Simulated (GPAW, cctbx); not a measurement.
# Reading charge transfer from structure factors

HfN, Fm-3m (no. 225), a = 4.5493 Å, b = 4.5493 Å, c = 4.5493 Å, α = 90.00°, β = 90.00°, γ = 90.00°.

| atom | mult. | x | y | z |
| --- | --- | --- | --- | --- |
| Hf1 | 4 | 0 | 0 | 0 |
| N1 | 4 | 1/2 | 0 | 0 |

The structure was built from the rock-salt structure type, with a starting volume within about 10 % of a database entry's, and then relaxed; it need not be the stable form.

Absolute values of the static structure factors of the conventional cell from DFT (PBE, GPAW) against free spherical atoms, in electrons:

| hkl | d (Å) | free atoms | crystal |
| --- | --- | --- | --- |
| 111 | 2.627 | 227.04 | 225.66 |
| 020 | 2.275 | 254.60 | 255.42 |
| 022 | 1.608 | 225.40 | 225.55 |
| 131 | 1.372 | 188.59 | 188.87 |
| 222 | 1.313 | 205.26 | 205.16 |
| 040 | 1.137 | 190.10 | 189.95 |
| 133 | 1.044 | 164.68 | 164.74 |
| 042 | 1.017 | 178.09 | 177.94 |
| 242 | 0.929 | 168.22 | 168.10 |

**Question.** Which way does charge move, and which reflections show it best?

Project each element's phase sum on the total phase. |F| rises if density moves to atoms that scatter in phase and falls if it moves to atoms that scatter against it; the rule is for low angles, since changes of shape take over beyond. Where all elements are in phase the terms compete, and the compactness of the donor's and the acceptor's density matters too.

| hkl | Hf in phase | N in phase | change (e) | (%) |
| --- | --- | --- | --- | --- |
| 111 | +4.0 | -4.0 | -1.38 | -0.6 |
| 020 | +4.0 | +4.0 | +0.82 | +0.3 |
| 022 | +4.0 | +4.0 | +0.15 | +0.1 |
| 131 | +4.0 | -4.0 | +0.28 | +0.1 |
| 222 | +4.0 | +4.0 | -0.10 | 0.0 |
| 040 | +4.0 | +4.0 | -0.15 | -0.1 |
| 133 | +4.0 | -4.0 | +0.06 | 0.0 |
| 042 | +4.0 | +4.0 | -0.15 | -0.1 |

Low-angle reflections that set elements apart and change by more than 0.05 e: 111. The sign fits a gain of density on N and a loss on Hf. The best witness is 111, -0.6 %, where N enters with -4.0. The real-space density agrees: Voronoi charges Hf +0.43, N -0.43 e. The shortest bond, Hf–N, has Δρ = 0.00 e/Å³ at its midpoint, low for a shared bond; with the charge transfer this is a polar contact.

Run times and hardware (HfN), on shared hosts:

| program | run | level | atoms | k-mesh | cutoff | hardware | wall time |
| --- | --- | --- | --- | --- | --- | --- | --- |
| GPAW | relaxation | PBE | 2 | 5×5×5 | 900 eV | 4 MPI ranks of Arm Neoverse V2 | 8.6 s |
| GPAW | SCF and density | PBE | 2 | 7×7×7 | 550 eV | 4 MPI ranks of Arm Neoverse V2 | 4.4 s |
| cctbx | structure factors | – | – | – | – | 1 thread of Arm Neoverse V2 | 0.18 s |

Each time is that of one step. Some steps read the files of earlier runs, which need not all be listed here.
